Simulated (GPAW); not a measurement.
**Ballistic transport through CN in line between two Pd chains, from relaxation to T(E)**

How well does CN in line between two Pd chains conduct once its atoms have relaxed, and how much do cheaper levels lose?

Program: GPAW 26.7.0. Level of theory: GPAW LCAO, PAW setups; relaxation of the junction within the symmetry of its start, lead ends held, in the first sound run; inputs show where later runs differ. Results are calculated unless marked as measured.

**1. Set-up**

The cell holds 18 atoms: 16 Pd, 1 C and 1 N. Cell: a = 9.000 Å, b = 9.000 Å, c = 42.373 Å, α = 90.0°, β = 90.0°, γ = 90.0°. Regions: left lead, 8 atoms (8 Pd); channel, 2 atoms (1 C and 1 N); right lead, 8 atoms (8 Pd). Vacuum lies along a and b. The structure is stacked along c, and the current runs across the ab planes.

**2. Relaxing the atoms**

Transmission follows bond lengths closely, so the atoms between the held lead ends are relaxed first, within whatever symmetry the start has.

Input file run.py:

```python
import json
from ase import Atoms
from ase.constraints import FixAtoms
from ase.optimize import BFGS
from gpaw import GPAW, FermiDirac

device = Atoms(
    ['Pd', 'Pd', 'Pd', 'Pd', 'Pd', 'Pd', 'Pd', 'Pd', 'C', 'N', 'Pd', 'Pd', 'Pd', 'Pd', 'Pd', 'Pd', 'Pd', 'Pd'],
    positions=[
        [4.50000, 4.50000, 1.25000],
        [4.50000, 4.50000, 3.75000],
        [4.50000, 4.50000, 6.25000],
        [4.50000, 4.50000, 8.75000],
        [4.50000, 4.50000, 11.25000],
        [4.50000, 4.50000, 13.75000],
        [4.50000, 4.50000, 16.25000],
        [4.50000, 4.50000, 18.75000],
        [4.50000, 4.50000, 20.60850],
        [4.50000, 4.50000, 21.78850],
        [4.50000, 4.50000, 23.62290],
        [4.50000, 4.50000, 26.12290],
        [4.50000, 4.50000, 28.62290],
        [4.50000, 4.50000, 31.12290],
        [4.50000, 4.50000, 33.62290],
        [4.50000, 4.50000, 36.12290],
        [4.50000, 4.50000, 38.62290],
        [4.50000, 4.50000, 41.12290]],
    cell=[[9.0, 0.0, 0.0], [0.0, 9.0, 0.0], [0.0, 0.0, 42.3729]],
    pbc=True)

device.set_constraint(FixAtoms([0, 1, 2, 3, 4, 5, 6, 11, 12, 13, 14, 15, 16, 17]))
device.calc = GPAW(mode='lcao', basis='dzp', xc='PBE', h=0.18,
                   kpts={'size': (1, 1, 2), 'gamma': True},
                   symmetry={'tolerance': 1e-3, 'extra_ids': [1, 1, 1, 1, 1, 1, 1, 0, 0, 0, 0, 1, 1, 1, 1, 1, 1, 1]},
                   occupations=FermiDirac(0.1), maxiter=250,
                   mixer=dict(beta=0.1, nmaxold=8, weight=100.0),
                   convergence=dict(density=0.0001), txt='relax.txt')
path = []
opt = BFGS(device, maxstep=0.15)
opt.attach(lambda: path.append((device.get_potential_energy(), device.positions.tolist(), device.get_forces().tolist())))
relaxed = bool(opt.run(fmax=0.05, steps=50))
json.dump(dict(relaxed=relaxed, path=path, positions=device.positions.tolist(), moments=device.get_magnetic_moments().tolist(),
               forces=device.get_forces(apply_constraint=False).tolist()), open('result.json', 'w'))
```

Command:

```bash
$ OMP_NUM_THREADS=1 OPENBLAS_NUM_THREADS=1 python run.py
```

The program printed:

```text
Step          Energy          fmax
BFGS:    0      -28.411497        2.669430
BFGS:    1      -28.519211        1.547728
BFGS:    2      -28.565299        2.483341
BFGS:    3      -28.587937        0.877328
BFGS:    4      -28.593871        0.175868
BFGS:    5      -28.594362        0.104889
BFGS:    6      -28.594586        0.111252
BFGS:    7      -28.594652        0.091762
BFGS:    8      -28.465289        4.563269
BFGS:    9      -28.594703        0.151581
BFGS:   10      -28.594726        0.167498
BFGS:   11      -28.594890        0.140634
BFGS:   12      -28.318861        4.565404
BFGS:   13      -28.595299        0.119741
BFGS:   14      -28.595434        0.253493
BFGS:   15      -28.595573        0.219877
[...]
BFGS:   35      -28.596256        0.111977
BFGS:   36      -28.596216        0.100122
BFGS:   37      -28.596267        0.062672
BFGS:   38      -28.596060        0.138268
BFGS:   39      -28.596261        0.098486
BFGS:   40      -28.591914        0.744918
BFGS:   41      -28.596244        0.061001
BFGS:   42      -28.596265        0.030728
```

It took 2 h on 1 thread of Arm Neoverse V1, shared host; peak memory 2.3 GiB.

The steps of the relaxation (22 of 43):

```tsv
step	energy less that of the first step (eV)	largest force (eV/Å)
1	0.0000	2.6694
3	-0.1529	2.4833
5	-0.1835	0.1759
7	-0.1840	0.1113
9	-0.0596	4.5633
11	-0.1842	0.1675
13	0.0924	4.5654
15	-0.1851	0.2535
17	-0.1854	0.1291
19	-0.1853	0.2820
21	-0.1852	0.2020
23	-0.1855	0.2199
25	-0.1838	0.5412
27	-0.1859	0.1027
29	-0.1852	0.2633
31	-0.1858	0.1315
33	-0.1859	0.1172
35	-0.1846	0.3871
37	-0.1858	0.1001
39	-0.1857	0.1383
41	-0.1821	0.7449
43	-0.1860	0.0307
```

The atoms that moved most (Å):

```tsv
atom	dx	dy	dz	length
Pd11	0.000	0.000	0.089	0.089
Pd8	0.000	0.000	-0.078	0.078
C9	0.000	0.000	-0.044	0.044
N10	0.000	0.000	-0.031	0.031
```

The relaxation lowered the energy of the cell by 0.186 eV (energies extrapolated to zero smearing; the optimiser's log prints free energies). The largest force left on a free atom is 0.031 eV/Å.

**3. Double-zeta polarised basis**

The script solves lead and junction separately, takes H and S in the orbital basis, and joins semi-infinite leads through their self-energies; the dzp basis is the working standard.

This step: GPAW LCAO, PAW setups; Landauer transmission from Green's functions with principal layers (ASE), zero bias (GPAW 26.7.0).

Input file run.py:

```python
import json
import numpy as np
from ase import Atoms
from ase.transport.calculators import TransportCalculator
from gpaw import GPAW, FermiDirac
from gpaw.lcao.tools import get_lcao_hamiltonian
from scipy.linalg import eigh

# The junction with lead layers at both ends, along the third cell vector
device = Atoms(
    ['Pd', 'Pd', 'Pd', 'Pd', 'Pd', 'Pd', 'Pd', 'Pd', 'C', 'N', 'Pd', 'Pd', 'Pd', 'Pd', 'Pd', 'Pd', 'Pd', 'Pd'],
    positions=[
        [4.50000, 4.50000, 1.25000],
        [4.50000, 4.50000, 3.75000],
        [4.50000, 4.50000, 6.25000],
        [4.50000, 4.50000, 8.75000],
        [4.50000, 4.50000, 11.25000],
        [4.50000, 4.50000, 13.75000],
        [4.50000, 4.50000, 16.25000],
        [4.50000, 4.50000, 18.67225],
        [4.50000, 4.50000, 20.56407],
        [4.50000, 4.50000, 21.75734],
        [4.50000, 4.50000, 23.71185],
        [4.50000, 4.50000, 26.12290],
        [4.50000, 4.50000, 28.62290],
        [4.50000, 4.50000, 31.12290],
        [4.50000, 4.50000, 33.62290],
        [4.50000, 4.50000, 36.12290],
        [4.50000, 4.50000, 38.62290],
        [4.50000, 4.50000, 41.12290]],
    cell=[[9.0, 0.0, 0.0], [0.0, 9.0, 0.0], [0.0, 0.0, 42.3729]],
    pbc=True)

# One principal layer of the lead: the first 5 atoms of the device
lead = Atoms(
    ['Pd', 'Pd', 'Pd', 'Pd', 'Pd'],
    positions=[
        [4.50000, 4.50000, 1.25000],
        [4.50000, 4.50000, 3.75000],
        [4.50000, 4.50000, 6.25000],
        [4.50000, 4.50000, 8.75000],
        [4.50000, 4.50000, 11.25000]],
    cell=[[9.0, 0.0, 0.0], [0.0, 9.0, 0.0], [0.0, 0.0, 12.5]],
    pbc=True)

settings = dict(mode='lcao', basis='dzp', xc='PBE', h=0.18,
                occupations=FermiDirac(0.1), maxiter=250,
                mixer=dict(beta=0.1, nmaxold=8, weight=100.0),
                convergence=dict(density=0.0001))
energies = np.arange(-2, 2 + 1e-9, 0.025)
eta = 0.0001
n1, n2 = 1, 1
# k and -k transmit alike, so half of the mesh across the current serves
mesh = [(i, j) for i in range(n1) for j in range(n2) if (i, j) <= (-i % n1, -j % n2)]
weights = np.array([1 if (i, j) == (-i % n1, -j % n2) else 2 for i, j in mesh]) / (n1 * n2)

# [... helper functions left out ...]
fermi_lead = ground_state(lead, (1, 1, 9), 'lead.txt')
fermi_device = ground_state(device, (1, 1, 2), 'device.txt')
# [... loop over the mesh left out, but for ...]
        # Shift the lead onto the potential of the device's first layer
        shift = ((H[:, 0, 0] - H0[:, 0, 0]) / S0[0, 0]).real.mean()
# [...]
kT = 8.617333e-5 * 300
bias = [0.1, 0.2, 0.5, 1.0, 1.5, 2.0]
# [... integrals and printing left out ...]
```

The program printed:

```text
basis functions: device 458, principal layer 135
Fermi level: lead -4.0196 eV, device -4.0923 eV; lead shifted by 0.0006 eV
largest coupling past the next layer 1.07e-04 eV, largest misfit of the first layer 0.071 eV
  E-E_F (eV)   T (one spin)  [channel counts left out]
    -2.000    9.7170e-01
    -1.975    9.5444e-01
    -1.950    9.4204e-01
    -1.925    9.3385e-01
    -1.900    9.3834e-01
    -1.875    9.3428e-01
    -1.850    9.3902e-01
    -1.825    9.4772e-01
    -1.800    9.5993e-01
    -1.775    9.7535e-01
    -1.750    9.9370e-01
    -1.725    1.0147e+00
    -1.700    1.0381e+00
    -1.675    1.0637e+00
    -1.650    1.0912e+00
    -1.625    1.1203e+00
[...]
1.825    1.8732e-02
     1.850    1.8712e-02
     1.875    1.8693e-02
     1.900    1.8675e-02
     1.925    1.8658e-02
     1.950    1.8642e-02
     1.975    1.8626e-02
     2.000    1.8612e-02
conductance at 300 K: 1.881 G0 a cell; thermopower 10.24 uV/K
current from the zero-bias T(E) at 0.1 V: 14.395 uA
current from the zero-bias T(E) at 0.2 V: 27.7 uA
current from the zero-bias T(E) at 0.5 V: 57.382 uA
current from the zero-bias T(E) at 1.0 V: 92.683 uA
current from the zero-bias T(E) at 1.5 V: 126.44 uA
current from the zero-bias T(E) at 2.0 V: 160.03 uA
```

Wall time 10 min (1 thread); peak memory 2.6 GiB.

Numbers from this step:

```
conductance                                    : 1.881 G₀
largest coupling past the next principal layer : 1.07e-4 eV
largest misfit of the first principal layer    : 0.07143 eV
shift that aligns the lead                     : 5.62e-4 eV
basis functions of the junction                : 458
basis functions of a principal layer           : 135
transmission at the Fermi level (one spin)     : 1.939
```

One spin. Transmission, zone mean against energy, zero at the Fermi level:

energy (eV), transmission, zone mean and a bar:
```
   -2.000       0.97 ###############
   -1.900       0.94 ##############
   -1.800       0.96 ##############
   -1.700       1.04 ################
   -1.600       1.15 #################
   -1.500       1.28 ###################
   -1.400       1.42 #####################
   -1.300       1.54 #######################
   -1.200       1.63 #########################
   -1.100       1.69 ##########################
   -1.000       1.71 ##########################
   -0.900       1.71 ##########################
   -0.800       1.71 ##########################
   -0.700       1.71 ##########################
   -0.600       1.71 ##########################
   -0.500       1.71 ##########################
   -0.400       1.67 #########################
   -0.300       1.75 ###########################
   -0.200       1.86 ############################
   -0.100       1.96 ##############################
   -0.050       1.97 ##############################
    0.000       1.94 #############################
    0.100       1.35 ####################
    0.200       0.42 ######
    0.300       0.14 ##
    0.400       0.07 #
    0.500       0.05 
    0.600       0.04 
    0.700       0.03 
    0.800       0.03 
    0.900       0.02 
    1.000       0.02 
    1.100       0.02 
    1.200       0.02 
    1.300       0.02 
    1.400       0.02 
    1.500       0.02 
    1.600       0.02 
    1.700       0.02 
    1.800       0.02 
    1.900       0.02 
    2.000       0.02
```

Not self-consistent under bias; the bias window is split evenly. Table of current through one cell, from the zero-bias transmission by bias:

```tsv
bias (V)	current through one cell, from the zero-bias transmission (μA)
0.100	14.4
0.200	27.7
0.500	57.4
1.000	92.7
1.500	126
2.000	160
```

The transmission of the three most open eigenchannels by energy, zero at the Fermi level:

```tsv
energy (eV)	channel 1	channel 2	channel 3
-2.000	0.434	0.434	0.104
-1.800	0.430	0.430	0.0996
-1.600	0.526	0.526	0.0986
-1.400	0.658	0.658	0.103
-1.200	0.758	0.758	0.114
-1.000	0.786	0.786	0.138
-0.800	0.764	0.764	0.180
-0.600	0.735	0.735	0.243
-0.400	0.723	0.723	0.222
-0.200	0.727	0.727	0.404
0.000	0.653	0.653	0.633
0.200	0.416	3.1e-7	2.7e-11
0.400	0.0726	3.2e-7	0
0.600	0.0351	3.3e-7	0
0.800	0.0254	3.4e-7	0
1.000	0.0217	3.4e-7	0
1.200	0.0202	3.5e-7	0
1.400	0.0194	3.6e-7	0
1.600	0.0190	3.7e-7	0
1.800	0.0188	3.8e-7	0
2.000	0.0186	3.9e-7	0
```

Couplings past the next layer reach 1.1e-4 eV, small enough to drop; the matrix elements of the cell's first layer differ from the bulk lead's by up to 0.071 eV. That layer keeps its own values in the calculation, and only beyond it is the lead taken as perfect. The Fermi levels of lead and junction count from different zeros of potential, one for each periodic cell; with both set to zero, the small remaining shift is what aligns them. By hand: G = 1.881 × 77.48 μS = 146 μS, a resistance of 6.86 kΩ; at 0.1 V a linear junction would pass 14.6 μA, and the integral over the bias window gives 14.4 μA.

**4. GPAW, szp: basis = "szp(dzp)"**

One radial function a shell plus polarisation makes the matrices smaller; the question is what that costs.

Edit run.py of step 3 so:

```diff
@@ -45,3 +45,3 @@
 
-settings = dict(mode='lcao', basis='dzp', xc='PBE', h=0.18,
+settings = dict(mode='lcao', basis='szp(dzp)', xc='PBE', h=0.18,
                 occupations=FermiDirac(0.1), maxiter=250,
```

The program printed:

```text
basis functions: device 258, principal layer 75
Fermi level: lead -4.1824 eV, device -4.3195 eV; lead shifted by -0.0005 eV
largest coupling past the next layer 1.09e-04 eV, largest misfit of the first layer 0.041 eV
  E-E_F (eV)   T (one spin)  [channel counts left out]
    -2.000    9.4075e-01
    -1.975    9.3758e-01
    -1.950    9.3796e-01
    -1.925    9.4128e-01
    -1.900    9.4973e-01
    -1.875    9.5947e-01
    -1.850    9.7240e-01
    -1.825    9.8811e-01
    -1.800    1.0064e+00
    -1.775    1.0272e+00
    -1.750    1.0501e+00
    -1.725    1.0751e+00
    -1.700    1.1020e+00
    -1.675    1.1304e+00
    -1.650    1.1601e+00
    -1.625    1.1909e+00
[...]
1.825    2.0899e-02
     1.850    2.0965e-02
     1.875    2.1030e-02
     1.900    2.1095e-02
     1.925    2.1159e-02
     1.950    2.1222e-02
     1.975    2.1284e-02
     2.000    2.1345e-02
conductance at 300 K: 1.335 G0 a cell; thermopower 29.67 uV/K
current from the zero-bias T(E) at 0.1 V: 10.159 uA
current from the zero-bias T(E) at 0.2 V: 19.491 uA
current from the zero-bias T(E) at 0.5 V: 41.693 uA
current from the zero-bias T(E) at 1.0 V: 72.963 uA
current from the zero-bias T(E) at 1.5 V: 103.84 uA
current from the zero-bias T(E) at 2.0 V: 135.28 uA
```

It took 7.5 min on 1 thread; peak memory 2.4 GiB.

This step gave:

```yaml
conductance: 1.335 G₀
largest_coupling_past_the_next_principal_layer: 1.09e-4 eV
largest_misfit_of_the_first_principal_layer: 0.04072 eV
shift_that_aligns_the_lead: -5.47e-4 eV
basis_functions_of_the_junction: 258
basis_functions_of_a_principal_layer: 75
transmission_at_the_fermi_level_one_spin: 1.430
```

One spin. Table of transmission, zone mean by energy, zero at the Fermi level:

```tsv
energy (eV)	transmission, zone mean
-2.000	0.941
-1.900	0.950
-1.800	1.01
-1.700	1.10
-1.600	1.22
-1.500	1.35
-1.400	1.46
-1.300	1.55
-1.200	1.59
-1.100	1.61
-1.000	1.62
-0.900	1.61
-0.800	1.59
-0.700	1.58
-0.600	1.56
-0.500	1.56
-0.400	1.56
-0.300	1.55
-0.200	1.57
-0.100	1.64
0.000	1.43
0.100	0.744
0.200	0.166
0.300	0.0729
0.400	0.0439
0.500	0.0317
0.600	0.0256
0.700	0.0224
0.800	0.0206
0.900	0.0197
1.000	0.0193
1.100	0.0192
1.200	0.0192
1.300	0.0194
1.400	0.0197
1.500	0.0200
1.600	0.0203
1.700	0.0206
1.800	0.0208
1.900	0.0211
2.000	0.0213
```

Not self-consistent under bias; the bias window is split evenly. Current through one cell, from the zero-bias transmission against bias:

```tsv
bias (V)	current through one cell, from the zero-bias transmission (μA)
0.100	10.2
0.200	19.5
0.500	41.7
1.000	73.0
1.500	104
2.000	135
```

Table of transmission of the three most open eigenchannels by energy, zero at the Fermi level:

```tsv
energy (eV)	channel 1	channel 2	channel 3
-2.000	0.412	0.412	0.117
-1.900	0.418	0.418	0.114
-1.800	0.447	0.447	0.112
-1.700	0.495	0.495	0.112
-1.600	0.555	0.555	0.112
-1.500	0.618	0.618	0.114
-1.400	0.673	0.673	0.118
-1.300	0.711	0.711	0.123
-1.200	0.731	0.731	0.131
-1.100	0.736	0.736	0.142
-1.000	0.729	0.729	0.157
-0.900	0.716	0.716	0.177
-0.800	0.695	0.695	0.203
-0.700	0.670	0.670	0.238
-0.600	0.640	0.640	0.284
-0.500	0.608	0.608	0.340
-0.400	0.581	0.581	0.400
-0.300	0.559	0.559	0.435
-0.200	0.533	0.533	0.506
-0.100	0.709	0.465	0.465
0.000	0.919	0.256	0.256
0.100	0.744	1.1e-8	8.5e-11
0.200	0.166	1.1e-8	0
0.300	0.0729	1.1e-8	0
0.400	0.0439	1.1e-8	0
0.500	0.0317	1.1e-8	0
0.600	0.0256	1.1e-8	0
0.700	0.0224	1.1e-8	0
0.800	0.0206	1.1e-8	0
0.900	0.0197	1.1e-8	0
1.000	0.0193	1.1e-8	0
1.100	0.0192	1.1e-8	0
1.200	0.0192	1.1e-8	0
1.300	0.0194	1.1e-8	0
1.400	0.0197	1.1e-8	0
1.500	0.0200	1.1e-8	0
1.600	0.0203	1.0e-8	0
1.700	0.0206	1.0e-8	0
1.800	0.0208	1.0e-8	0
1.900	0.0211	1.0e-8	0
2.000	0.0213	1.0e-8	0
```

The conductance, 1.33 G₀, lies 29 % below that of the dzp run.

**5. Minimal basis**

The minimal basis is the cheapest rung: no second zeta and no polarisation.

Edit run.py of step 4 so:

```diff
@@ -45,3 +45,3 @@
 
-settings = dict(mode='lcao', basis='szp(dzp)', xc='PBE', h=0.18,
+settings = dict(mode='lcao', basis='sz(dzp)', xc='PBE', h=0.18,
                 occupations=FermiDirac(0.1), maxiter=250,
```

The program printed:

```text
basis functions: device 200, principal layer 60
Fermi level: lead -4.1971 eV, device -4.3307 eV; lead shifted by 0.0016 eV
largest coupling past the next layer 1.08e-04 eV, largest misfit of the first layer 0.040 eV
  E-E_F (eV)   T (one spin)  channels
    -2.000    6.7455e-01    3.0000
    -1.975    6.7577e-01    3.0000
    -1.950    6.7973e-01    3.0000
[...]
1.975    3.1840e-02    1.0000
     2.000    3.2072e-02    1.0000
conductance at 300 K: 1.3241 G0 a cell; thermopower 23.89 uV/K
current from the zero-bias T(E) at 0.1 V: 10.107 uA
current from the zero-bias T(E) at 0.2 V: 19.47 uA
current from the zero-bias T(E) at 0.5 V: 41.188 uA
current from the zero-bias T(E) at 1.0 V: 70.087 uA
current from the zero-bias T(E) at 1.5 V: 98.88 uA
current from the zero-bias T(E) at 2.0 V: 128.21 uA
```

Run time: 4.8 min. Hardware: 1 thread; peak memory 2.3 GiB.

This step gave:

```
conductance                                             : 1.324 G₀
largest coupling past the next principal layer          : 1.08e-4 eV
largest misfit of the first principal layer             : 0.04047 eV
shift that aligns the lead                              : 0.001581 eV
basis functions of the junction                         : 200
basis functions of a principal layer                    : 60
transmission at the Fermi level (one spin)              : 1.396
open channels of the lead at the Fermi level (one spin) : 4
```

The conductance, 1.32 G₀, lies 30 % below that of the dzp run.

(Part 1 of 2 ends here.)

[Logs are printed without paths, hosts, clocks, repeated set-up lines and the standing remarks that a program may print on its own settings, such as how far it seeks lower states.]

[Hosts, paths, dates, database ids (printed as entryN), source tags and the programs' standing remarks are cut or masked in the printed files.]
